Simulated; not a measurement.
**What do other settings change for wurtzite SiC, size series (72 atoms)?**

The cell holds 72 atoms: 36 Si and 36 C. Cell: a = 9.228 Å, b = 9.228 Å, c = 10.096 Å, α = 90.0°, β = 90.0°, γ = 120.0°. It derives from SiC (wurtzite), repeated 3×3×2. Wurtzite SiC (a = 3.076 Å, c = 5.048 Å), 3 x 3 x 2 conventional cells; every coordinate displaced by a Gaussian of 0.08 Å.

Geometry: as built.

Reference run: Kohn-Sham DFT, PBE, PAW (set soft_2), plane waves, cutoff 750 eV, Γ point, fixed occupations.

- r.m.s. force component: 2.613 eV/Å
- gap (highest filled to lowest empty level): 1.337 eV
- SCF cycles: 8
- time: 6.5 s on 4 threads of Arm Neoverse V2, shared host

Q: Estimate how much each variant changes the results, and its time and memory.
- support functions medium
- support functions low
- support functions high
- support functions medium, spacing 0.411 Å
- support functions medium, spacing 0.343 Å
- support functions medium, spacing 0.297 Å
- support functions medium, spacing 0.263 Å
- support functions medium, spacing 0.206 Å
- support functions medium, spacing 0.183 Å

Differences are against the run with plane waves at 750 eV (Kohn-Sham DFT, PBE, PAW (set soft_2), plane waves), whose r.m.s. force component is 2.61 eV/Å. Energies are set beside the reference only for runs with its functional, potentials and electron count. Times are for 4 threads of Arm Neoverse V2, shared host.

| run | Δ force, r.m.s. (meV/Å) | share of r.m.s. force (%) | Δ energy (meV/atom) | Δ gap (eV) | cycles | time | host memory (GiB) |
| --- | --- | --- | --- | --- | --- | --- | --- |
| reference | - | - | - | - | 8 | 6.5 s | 1.6 |
| support functions medium | 0.245 | 0.0094 | -0.05 | -1.0e-4 | 9 | 47 s | 2.4 |
| support functions low | 0.245 | 0.0094 | -0.05 | -1.0e-4 | 9 | 46 s | 2.4 |
| support functions high | 0.048 | 0.0018 | -0.0514 | 0 | 12 | 2.3 min | 4.3 |
| support functions medium, spacing 0.411 Å | 49.5 | 1.90 | -1.26 | 0.0341 | 9 | 24 s | 1.5 |
| support functions medium, spacing 0.343 Å | 21.2 | 0.811 | 4.14 | -0.0028 | 9 | 29 s | 1.6 |
| support functions medium, spacing 0.297 Å | 3.52 | 0.135 | 0.285 | -4.0e-4 | 9 | 33 s | 1.8 |
| support functions medium, spacing 0.263 Å | 0.625 | 0.0239 | 0.262 | -4.0e-4 | 9 | 32 s | 1.8 |
| support functions medium, spacing 0.206 Å | 0.123 | 0.0047 | -0.0575 | -1.0e-4 | 9 | 48 s | 2.4 |
| support functions medium, spacing 0.183 Å | 0.111 | 0.0042 | -0.0528 | -1.0e-4 | 9 | 61 s | 3.0 |

Among numerical settings the force difference runs from 0.048 meV/Å (support functions high) to 50 meV/Å (support functions medium, spacing 0.411 Å). At 72 atoms the fastest of the runs at a preset level, support functions low, takes 7.0 times the time of plane waves, in 9 SCF cycles against 8. Differences between support functions and plane waves include what basis error the plane-wave run still has. As the typed spacing goes from 0.183 to 0.411 Å, the force difference goes from 0.11 to 50 meV/Å, while the time lies between 24 s and 61 s. 

[Hosts, paths, dates, database ids (printed as entryN), source tags and the programs' standing remarks are cut or masked in the printed files.]
